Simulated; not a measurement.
# Lattice dynamics of CsSrF3 (Pm-3m), part 2 of 3

How does CsSrF3 (Pm-3m) vibrate, and is this structure a minimum?

DFT PBEsol, scalar-relativistic, plane waves, PAW; PAW set soft_1.

So far. Step 3 (Relaxing to small forces for the phonons): The forces vanish by symmetry and the pressure is 0.003 GPa, within the tolerances set. The cell now holds 21.26 Å³/atom. The relaxed cell has a = 4.737 Å (conventional setting).

**4. Linear response at the zone centre**

The zone centre comes first: it holds the modes that light can see, as far as symmetry allows. The response to a homogeneous field gives the Born charges and the dielectric tensor, and its change with displacement the Raman tensors.

The input, input.yaml:

```yaml
crystal:
  lattice:
    - [4.7371927409, 0.0, 0.0]
    - [0.0, 4.7371927409, 0.0]
    - [0.0, 0.0, 4.7371927409]
  atoms:
    - { symbol: Cs, position: [0.0, 0.0, 0.0] }
    - { symbol: Sr, position: [0.5, 0.5, 0.5] }
    - { symbol: F, position: [0.0, 0.5, 0.5] }
    - { symbol: F, position: [0.5, 0.0, 0.5] }
    - { symbol: F, position: [0.5, 0.5, 0.0] }
kpoints:
  mp_grid: { grid: [6, 6, 6] }
hamiltonian:
  xc: pbesol
  pseudopotentials: { kind: paw, paw: { folder: soft_1 }, xc_functional: pbe }
scf:
  occupations: { method: fixed }
output:
  eigenvalues: true
phonons:
  method: dfpt
  dielectric: true
  rigid_motions: translations
  raman: true
```

Command:

```bash
> dft run input.yaml --threads 4 --pin off --max-ram 10240MiB --backend cpu --events-out ev --progress --plain --runs-dir out
```

Numbers of over 12 decimals in the logs are rounded to 6 here.

Output:

```text
[...]
Crystal: 5 atoms, lattice volume = 106.307 Å³
Basis set: ecut = 420 eV, 2103 PW (Γ), exchange–correlation on 64×64×64 points (8 copies of the dense FFT grid, shifted against one another)
Bands: 25, of which v1, the nominal top of the filled ones, is band 20 counted from 1 (19 counted from 0)
Symmetry: 48 space group operations
k-points: 80 of 216 (irreducible under 2 space group operations, time reversal used)
[...]
SCF iter   1: F=—  HF=-11494.366735 eV  |F-HF|=—  |Δ(HF+E_count)|=         —  Δρ=1.66e-1  dr2=2.49e1  ethr=3.10e-3  ⟨swp⟩=6.7  Hψ=10757  notcnv=0  defer=151
[...]
SCF iter  10: F=-11488.188435 eV  HF=-11488.188435 eV  |F-HF|=1.82e-11  |Δ(HF+E_count)|=  4.17e-10  Δρ=2.41e-7  dr2=6.90e-11  ethr=1.00e-12  ⟨swp⟩=15.9  Hψ=19379  notcnv=0
SCF 1 converged in 10 iterations: F = -11488.188435 eV  dr2 = 6.90e-11
[...]
DFPT response loops at Γ: preconditioner auto → none (the input reference at scf.mixing.eps_inf says where Resta's filter doesn't serve); β = 0.50; Broyden in place of MSR1
── the response to a field inside a basis, on 6×6×6 k-points: an SCF that follows is theirs, and a resumed run solves both again ──
Bands: 21, of which v1, the nominal top of the filled ones, is band 20 counted from 1 (19 counted from 0)
k-points: 10 of 216
[...]
Eigensolver: Dense (10 Hₖ)
SCF iter   1: F=—  HF=-11488.177730 eV  |F-HF|=—  |Δ(HF+E_count)|=         —  Δρ=2.90e-4  dr2=2.01e-5  ethr=1.00e-1
[...]
SCF iter   6: F=-11488.177725 eV  HF=-11488.177725 eV  |F-HF|=9.09e-12  |Δ(HF+E_count)|=  1.35e-10  Δρ=1.07e-7  dr2=1.29e-11  ethr=1.00e-12
SCF 1 converged in 6 iterations: F = -11488.177725 eV  dr2 = 1.29e-11
[...]
SCF converged after 10 iterations
Free energy (F): -11488.188435 eV
[...]
Internal energy: -11488.188435 eV  (E = F + TS)
E sigma→0 (E₀):  -11488.188435 eV
Fermi energy:    2.214856 eV
[...]
--- Band table (eV; the first three rows and the last of 80) ---
  k-point 0: bands = [... 16 lower, 1.9373, 2.2149, 2.2149, 2.2149, 8.5138, 9.9072, 9.9072, 10.8599, ... 1 higher]
  k-point 1: bands = [... 16 lower, 1.8999, 1.9192, 2.2114, 2.2114, 8.8907, 10.0862, 10.2229, 10.9944, ... 1 higher]
  k-point 2: bands = [... 16 lower, 1.8227, 1.8227, 2.2062, 2.2062, 9.6853, 10.4919, 11.0285, 11.3694, ... 1 higher]
  k-point 79: bands = [... 16 lower, 1.5621, 2.1730, 2.1730, 2.1730, 10.6985, 10.6985, 10.6985, 12.7208, ... 1 higher]
--- Phonons (Γ-DFPT): 4 representative perturbations + reference, on 80 of 216 k-points (Σ response iterations 13) ---
  k mesh reduced under 2 symmetry operations, with k and −k counted as one. Each operation leaves every solved perturbation unchanged. A smaller set is not considered because the run solves the response to a homogeneous field
  ASR residual: 1.216e-3 → 0.000e0 eV/Å²; symmetrization residual: 1.244e-5 eV/Å²
  ASR residual per site (eV/Å²): 5.75e-5 1.22e-3 4.31e-4 4.31e-4 4.31e-4
  Γ frequencies (cm⁻¹): 0.00 0.00 0.00 22.11 22.11 22.11 53.32 53.32 53.32 119.75 119.75 119.75 345.62 345.62 345.62
  ε∞ (high-frequency dielectric tensor):
        2.287690    -0.000000     0.000000
        0.000000     2.287690     0.000000
       -0.000000     0.000000     2.287690
  ε⁰ (static dielectric tensor: ions relaxed, cell fixed):
       76.370487    -0.000000     0.000000
       -0.000000    76.370487    -0.000000
        0.000000    -0.000000    76.370487
  ε⁰ − ε∞ (ionic part):
       74.082797    -0.000000     0.000000
       -0.000000    74.082797    -0.000000
        0.000000    -0.000000    74.082797
  softest optical mode at Γ: 22.11 cm⁻¹; the repairs (sum rule, projections) moved no ω² at Γ by more than (2.97 cm⁻¹)²
  Born effective charges Z* (e; rows j = field, columns β = displacement):
    site 0:
         1.30285   -0.00000   -0.00000
         0.00000    1.30285    0.00000
         0.00000   -0.00000    1.30285
    site 1:
         2.45824    0.00000   -0.00000
        -0.00000    2.45824    0.00000
         0.00000    0.00000    2.45824
    site 2:
        -1.70531    0.00000   -0.00000
        -0.00000   -1.02789    0.00000
         0.00000    0.00000   -1.02789
    site 3:
        -1.02789    0.00000   -0.00000
        -0.00000   -1.70531   -0.00000
         0.00000    0.00000   -1.02789
    site 4:
        -1.02789   -0.00000    0.00000
         0.00000   -1.02789    0.00000
         0.00000    0.00000   -1.70531
  Z* charge neutrality: 2.309e-5 e pre-enforcement
  k-mesh period / interband length: 28.4 Å / 1.07 Å = 26.68 at k = (0.0000, 0.0000, 0.0000), direct gap 6.299 eV — 14 or more, which is no proof of convergence
  Raman tensors (in the event stream and the table raman_tensors.tsv): an entry may err by 8.6e-4 Å², one of the second-order susceptibility by 4.3e-20 pm/V (basis, points and sum rule); their sum over the sites missed zero by 2.084e-20 Å² ahead of its enforcement
  optical modes at Γ without the LO–TO term, one row a degenerate level:
      ω (cm⁻¹)  modes    IR ((D/Å)²/amu)  static Raman (Å⁴/amu)  depolarisation
         22.11      3             5.1697                 0.0000               —
         53.32      3             0.0000                 0.0000               —
        119.75      3             5.6168                 0.0000               —
        345.62      3            13.1633                 0.0000               —
  optical modes at Γ + LO–TO along q̂ = [1.0000, 0.0000, 0.0000]:
      ω (cm⁻¹)  modes    IR ((D/Å)²/amu)  static Raman (Å⁴/amu)  depolarisation
         22.11      2             3.4465                 0.0000               —
         53.32      3             0.0000                 0.0000               —
         72.70      1             0.1326                 0.0000               —
        119.75      2             3.7446                 0.0000               —
        177.73      1             1.5041                 0.0000               —
        345.62      2             8.7755                 0.0000               —
        409.17      1             6.3465                 0.0000               —
  optical modes at Γ + LO–TO along q̂ = [0.0000, 1.0000, 0.0000]:
      ω (cm⁻¹)  modes    IR ((D/Å)²/amu)  static Raman (Å⁴/amu)  depolarisation
         22.11      2             3.4465                 0.0000               —
         53.32      3             0.0000                 0.0000               —
         72.70      1             0.1326                 0.0000               —
        119.75      2             3.7446                 0.0000               —
        177.73      1             1.5041                 0.0000               —
        345.62      2             8.7755                 0.0000               —
        409.17      1             6.3465                 0.0000               —
  optical modes at Γ + LO–TO along q̂ = [0.0000, 0.0000, 1.0000]:
      ω (cm⁻¹)  modes    IR ((D/Å)²/amu)  static Raman (Å⁴/amu)  depolarisation
         22.11      2             3.4465                 0.0000               —
         53.32      3             0.0000                 0.0000               —
         72.70      1             0.1326                 0.0000               —
        119.75      2             3.7446                 0.0000               —
        177.73      1             1.5041                 0.0000               —
        345.62      2             8.7755                 0.0000               —
        409.17      1             6.3465                 0.0000               —
```

The job ended after 1.9 min (4 threads of Arm Neoverse V1, shared host; peak memory 1.3 GiB).

Numbers from this step:

```yaml
sum_rule_residual_before_enforcement: 0.001216 eV/Å²
miss_of_the_charge_sum_rule: 2.31e-5 e
point_group: m-3m
highest_optical_mode_at_the_zone_centre_no_lo_to_term: 345.6 cm⁻¹
lowest_optical_zone_centre_mode: 22.11 cm⁻¹
mean_high_frequency_dielectric_constant: 2.288
largest_born_charge_third_of_the_trace: 2.458 e
mean_static_dielectric_constant: 76.37
top_of_the_zone_centre_spectrum_with_the_field: 409.2 cm⁻¹
```

Without the LO-TO term. Patterns of degenerate modes are one choice out of their space. Modes at Γ, with each element's share of the kinetic energy:

| mode | frequency (cm⁻¹) | symmetry | Cs % | Sr % | F % |
| --- | --- | --- | --- | --- | --- |
| 1 | 0.0 | acoustic | 48 | 32 | 21 |
| 2 | 0.0 | acoustic | 48 | 32 | 21 |
| 3 | 0.0 | acoustic | 48 | 32 | 21 |
| 4 | 22.1 | T1u | 45 | 11 | 44 |
| 5 | 22.1 | T1u | 45 | 11 | 44 |
| 6 | 22.1 | T1u | 45 | 11 | 44 |
| 7 | 53.3 | T2u | 0 | 0 | 100 |
| 8 | 53.3 | T2u | 0 | 0 | 100 |
| 9 | 53.3 | T2u | 0 | 0 | 100 |
| 10 | 119.8 | T1u | 7 | 44 | 49 |
| 11 | 119.8 | T1u | 7 | 44 | 49 |
| 12 | 119.8 | T1u | 7 | 44 | 49 |
| 13 | 345.6 | T1u | 0 | 14 | 86 |
| 14 | 345.6 | T1u | 0 | 14 | 86 |
| 15 | 345.6 | T1u | 0 | 14 | 86 |

Displacements in mode 5 (22.1 cm⁻¹), the largest set to 1:
```
Cs1  0.33 -0.01  0.56
Sr2 -0.20  0.01 -0.34
F3  -0.23  0.02 -1.00
F4  -0.59  0.01 -1.00
F5  -0.59  0.02 -0.39
```

Displacements in mode 10 (119.8 cm⁻¹), the largest set to 1:
```
Cs1  0.01 -0.07 -0.21
Sr2 -0.02  0.22  0.65
F3  -0.02 -0.33 -1.00
F4   0.04  0.15 -1.00
F5   0.04 -0.33  0.45
```

Optical modes at the zone centre, without and with the macroscopic field of the longitudinal modes; each column is sorted by frequency, so a row need not hold one and the same mode. Modes with and without the field, by row:

| rank among optical modes | no field (cm⁻¹) | q along (1, 0, 0) (cm⁻¹) |
| --- | --- | --- |
| 1 | 22.1 | 22.1 |
| 2 | 22.1 | 22.1 |
| 3 | 22.1 | 53.3 |
| 4 | 53.3 | 53.3 |
| 5 | 53.3 | 53.3 |
| 6 | 53.3 | 72.7 |
| 7 | 119.8 | 119.8 |
| 8 | 119.8 | 119.8 |
| 9 | 119.8 | 177.7 |
| 10 | 345.6 | 345.6 |
| 11 | 345.6 | 345.6 |
| 12 | 345.6 | 409.2 |

Born charge (rows field, columns displacement) (e), principal values of the symmetric part by kind of site:

| atom | atoms with these values | low | middle | high | mean |
| --- | --- | --- | --- | --- | --- |
| Cs1 | 1 | 1.30 | 1.30 | 1.30 | 1.30 |
| Sr2 | 1 | 2.46 | 2.46 | 2.46 | 2.46 |
| F3 | 3 | -1.71 | -1.03 | -1.03 | -1.25 |

In full for Cs1:

```
1.30 0.00 0.00
0.00 1.30 0.00
0.00 0.00 1.30
```

High-frequency dielectric tensor:

```
2.29 0.00 0.00
0.00 2.29 0.00
0.00 0.00 2.29
```

Static dielectric tensor (ions relaxed, fixed cell):

```
76.37  0.00  0.00
 0.00 76.37  0.00
 0.00  0.00 76.37
```

Transverse modes. Infrared lines, with heights relative to the strongest:

| position (cm⁻¹) | label | relative intensity |
| --- | --- | --- |
| 22 | T1u | 39 |
| 53 | T2u | 0.0 |
| 120 | T1u | 43 |
| 346 | T1u | 100 |

Before it was imposed, the acoustic sum rule was missed by 0.0012 eV/Å² and the charge sum rule by 2.3e-5 e. Small misses are needed for a sound result but don't prove that mesh and cutoff are converged. The lowest optical mode is real, 22.1 cm⁻¹.

**5. Response at finite wavevector**

Stability and thermal properties need the whole zone. Linear response on a 2×2×2 q mesh gives force constants as far as a supercell of that size would, and the tensors from the zone-centre run are typed in so that the long-range dipole term is interpolated apart.

input.yaml, the sections that differ from step 4:

```yaml
phonons:
  method: dfpt
  qmesh: [2, 2, 2]
  temperatures: { t_max: 1000, t_step: 50 }
  qpath:
    path:
      - [[0.0, 0.0, 0.0], [0.0, 0.5, 0.0], [0.5, 0.5, 0.0], [0.0, 0.0, 0.0], [0.5, 0.5, 0.5], [0.0, 0.5, 0.0]]
      - [[0.5, 0.5, 0.5], [0.5, 0.5, 0.0]]
    npoints: 10
  non_analytic_term:
    high_frequency_dielectric_tensor: [[2.2877, 0.0, 0.0], [0.0, 2.2877, 0.0], [0.0, 0.0, 2.2877]]
    born_effective_charges:
      - { species: Cs, tensor: [[1.3028, 0.0, 0.0], [0.0, 1.3028, 0.0], [0.0, 0.0, 1.3028]] }
      - { species: Sr, tensor: [[2.4582, 0.0, 0.0], [0.0, 2.4582, 0.0], [0.0, 0.0, 2.4582]] }
      - { species: F, tensor: [[-1.7053, 0.0, 0.0], [0.0, -1.0279, 0.0], [0.0, 0.0, -1.0279]] }
      - { species: F, tensor: [[-1.0279, 0.0, 0.0], [0.0, -1.7053, 0.0], [0.0, 0.0, -1.0279]] }
      - { species: F, tensor: [[-1.0279, 0.0, 0.0], [0.0, -1.0279, 0.0], [0.0, 0.0, -1.7053]] }
    source: "zone-centre run at this cell"
# crystal, kpoints, hamiltonian, scf, output: as in step 4
```

Output:

```text
[...]
Crystal: 5 atoms, lattice volume = 106.307 Å³
Basis set: ecut = 420 eV, 2103 PW (Γ), exchange–correlation on 64×64×64 points (8 copies of the dense FFT grid, shifted against one another)
Bands: 25, of which v1, the nominal top of the filled ones, is band 20 counted from 1 (19 counted from 0)
Symmetry: 48 space group operations
k-points: 20 of 216
[...]
SCF iter   1: F=—  HF=-11494.366687 eV  |F-HF|=—  |Δ(HF+E_count)|=         —  Δρ=1.66e-1  dr2=2.49e1  ethr=3.10e-3  ⟨swp⟩=6.4  Hψ=2619  notcnv=0  defer=36
[...]
SCF iter  11: F=-11488.188435 eV  HF=-11488.188435 eV  |F-HF|=3.64e-12  |Δ(HF+E_count)|=  5.82e-11  Δρ=4.80e-8  dr2=2.38e-12  ethr=1.00e-12  ⟨swp⟩=15.9  Hψ=4090  notcnv=0
SCF 1 converged in 11 iterations: F = -11488.188435 eV  dr2 = 2.38e-12
[...]
NSCF: frozen V_eff on 20 k-points
[...]
DFPT response loops at q = (0, 0, 0) (fractional): preconditioner auto → none (the input reference at scf.mixing.eps_inf says where Resta's filter doesn't serve); β = 0.50; Broyden in place of MSR1
[...]
SCF converged after 11 iterations
Free energy (F): -11488.188435 eV
[...]
Internal energy: -11488.188435 eV  (E = F + TS)
E sigma→0 (E₀):  -11488.188435 eV
Fermi energy:    2.214855 eV
[...]
--- Band table (eV; the first three rows and the last of 20) ---
  k-point 0: bands = [... 16 lower, 1.9373, 2.2149, 2.2149, 2.2149, 8.5138, 9.9072, 9.9072, 10.8599, ... 1 higher]
  k-point 1: bands = [... 16 lower, 1.8999, 1.9192, 2.2114, 2.2114, 8.8907, 10.0862, 10.2229, 10.9944, ... 1 higher]
  k-point 2: bands = [... 16 lower, 1.8227, 1.8227, 2.2062, 2.2062, 9.6853, 10.4919, 11.0285, 11.3694, ... 1 higher]
  k-point 19: bands = [... 16 lower, 1.5621, 2.1730, 2.1730, 2.1730, 10.6985, 10.6985, 10.6985, 12.7208, ... 1 higher]
--- Phonons (Γ-DFPT): 4 representative perturbations + reference (Σ response iterations 13) ---
  ASR residual: 4.799e-4 → 0.000e0 eV/Å²; symmetrization residual: 3.825e-6 eV/Å²
  ASR residual per site (eV/Å²): 2.88e-5 4.80e-4 4.37e-4 4.37e-4 4.37e-4
[...]
--- Phonons (arbitrary-q DFPT): 4 irreducible q on the 2×2×2 mesh ---
  q = [0.0000, 0.0000, 0.0000] (star 1, of the zone-centre solve; hermiticity 1.03e-6, symmetrization 3.13e-13): 0.00 0.00 0.00 22.11 22.11 22.11 53.32 53.32 53.32 119.75 119.75 119.75 345.62 345.62 345.62
  q = [0.0000, 0.0000, -0.5000] (star 3, 9 solved perturbations in 504 linear systems a pass and spin channel, the states on 64 of 216 k-point pairs; hermiticity 4.81e-7, symmetrization 1.29e-7): 25.83 25.83 38.57 38.57 63.01 74.34 86.63 86.63 106.22 106.22 123.59 237.57 345.24 345.24 400.62
[...]
sum rule: each row above includes the acoustic sum rule's correction from the zone centre's row sums; it moved no ω² by more than (2.50 cm⁻¹)²
  mesh force constants: q→R imaginary residual 7.47e-18; ASR residual 4.799e-4 → 0.000e0 eV/Å²; symmetrization residual 3.997e-15 eV/Å²
  interpolated dispersion: 63 rows × 15 modes
  density of states and harmonic sums: on the 14×14×14 q-mesh, interpolated from the force constants of a 2×2×2 supercell (with the dipole–dipole term of supplied tensors)
  largest difference from the sums on the solved wave vectors: F 1.55e-1 eV, S 1.57e-4 and C_V 1.42e-5 eV/K
  zero-point energy: 0.131231 eV/cell   skipped modes (ω ≤ 0): 144, of them read as no rigid motion or as one in doubt: 141 (1.144e0 modes/cell left out, lowest -66.36 cm⁻¹)   left out of the sums: 7.63e-2 of the cell's modes: C_V's classical limit lies that fraction below 3 k_B per atom; for a crystal, a wire or a layer, F and S can be off by more, and a phonons.interpolated_qmesh denser along its periods is the remedy for the sampling
```

Elapsed: 91 s, on 4 threads; peak memory 0.81 GiB; 5.8 min of CPU time.

Numbers from this step:

```yaml
sum_rule_residual_before_enforcement: 4.80e-4 eV/Å²
lowest_frequency_on_the_path: -66.36 cm⁻¹
highest_frequency_on_the_path_or_at_a_solved_wavevector: 439.6 cm⁻¹
lowest_mode_on_the_q_mesh_acoustic_modes_at_gamma_apart: -66.36 cm⁻¹
```

Frequencies (cm⁻¹) solved at each irreducible wavevector; negative means imaginary. Frequencies by wavevector, by row:

| q in reciprocal lattice units | star | mode 1 | mode 2 | mode 3 | mode 4 | mode 13 | mode 14 | mode 15 |
| --- | --- | --- | --- | --- | --- | --- | --- | --- |
| 0 0 0 | 1 | 0 | 0 | 0 | 22.1 | 345.6 | 345.6 | 345.6 |
| 0 0 -0.5 | 3 | 25.8 | 25.8 | 38.6 | 38.6 | 345.2 | 345.2 | 400.6 |
| 0 -0.5 -0.5 | 3 | -61.9 | 2.3 | 2.3 | 31.9 | 344.7 | 349.5 | 424.6 |
| -0.5 -0.5 -0.5 | 1 | -66.4 | -66.4 | -66.4 | 27.1 | 349.3 | 349.3 | 439.6 |

[end of part 2 of 3]

[Logs are printed without paths, hosts, clocks, repeated set-up lines and the standing remarks that a program may print on its own settings, such as how far it seeks lower states.]

[Hosts, paths, dates, database ids (printed as entryN), source tags and the programs' standing remarks are cut or masked in the printed files.]
